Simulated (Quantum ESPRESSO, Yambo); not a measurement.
An input for Quantum ESPRESSO 7.5 (PtSeS (1T monolayer (Janus))):

```
&control
  calculation = 'bands'
  prefix = 'x'
  outdir = 'o'
  pseudo_dir = 'pseudo'
/
&system
  ibrav = 0
  nat = 3
  ntyp = 3
  ecutwfc = 104.0
  nbnd = 30
  force_symmorphic = .true.
/
&electrons
  conv_thr = 1e-9
  electron_maxstep = 80
  diago_full_acc = .true.
  diago_thr_init = 5e-6
/
ATOMIC_SPECIES
  Pt 195.08 Pt.upf
  S 32.06 S.upf
  Se 78.971 Se.upf
CELL_PARAMETERS angstrom
  3.6599957729 0.0000000003 0.0000000000
  -1.8299978867 3.1696493169 0.0000000000
  0.0000000000 0.0000000000 15.0000000000
ATOMIC_POSITIONS crystal
  Pt 0.0000000000 0.0000000000 0.5029060176
  S 0.3333333333 0.6666666667 0.5831882860
  Se 0.6666666667 0.3333333333 0.4139056965
K_POINTS crystal
  25
  0.00000000 0.00000000 0.00000000 1
  0.06250000 0.00000000 0.00000000 1
  0.12500000 0.00000000 0.00000000 1
  0.18750000 0.00000000 0.00000000 1
  0.25000000 0.00000000 0.00000000 1
  0.31250000 0.00000000 0.00000000 1
  0.37500000 0.00000000 0.00000000 1
  0.43750000 0.00000000 0.00000000 1
  0.50000000 0.00000000 0.00000000 1
  0.47916667 0.04166667 0.00000000 1
  0.45833333 0.08333333 0.00000000 1
  0.43750000 0.12500000 0.00000000 1
  0.41666666 0.16666666 0.00000000 1
  0.39583333 0.20833333 0.00000000 1
  0.37500000 0.25000000 0.00000000 1
  0.35416666 0.29166666 0.00000000 1
  0.33333333 0.33333333 0.00000000 1
  0.29166666 0.29166666 0.00000000 1
  0.25000000 0.25000000 0.00000000 1
  0.20833333 0.20833333 0.00000000 1
  0.16666666 0.16666666 0.00000000 1
  0.12500000 0.12500000 0.00000000 1
  0.08333333 0.08333333 0.00000000 1
  0.04166667 0.04166667 0.00000000 1
  0.00000000 0.00000000 0.00000000 1
```

```sh
OMP_NUM_THREADS=1 mpirun -n 4 pw.x -nk 4 -in pw.in > pw.out
```

How long will it take on 4 MPI ranks of Arm Neoverse V1, shared host, and how much memory?

It took 26 s; on shared hardware allow 13 s to 52 s. Peak host memory was 0.65 GiB.

[Paths, hosts, dates, memory and timing lines, banners, echoed tables and standing remarks are left out of the program output.]

[Logs are printed without paths, hosts, clocks, repeated set-up lines and the standing remarks that a program may print on its own settings, such as how far it seeks lower states.]

[Runs of the session that timed out or met a known fault of the program may be left out.]

[Hosts, paths, dates, database ids (printed as entryN), source tags and the programs' standing remarks are cut or masked in the printed files.]
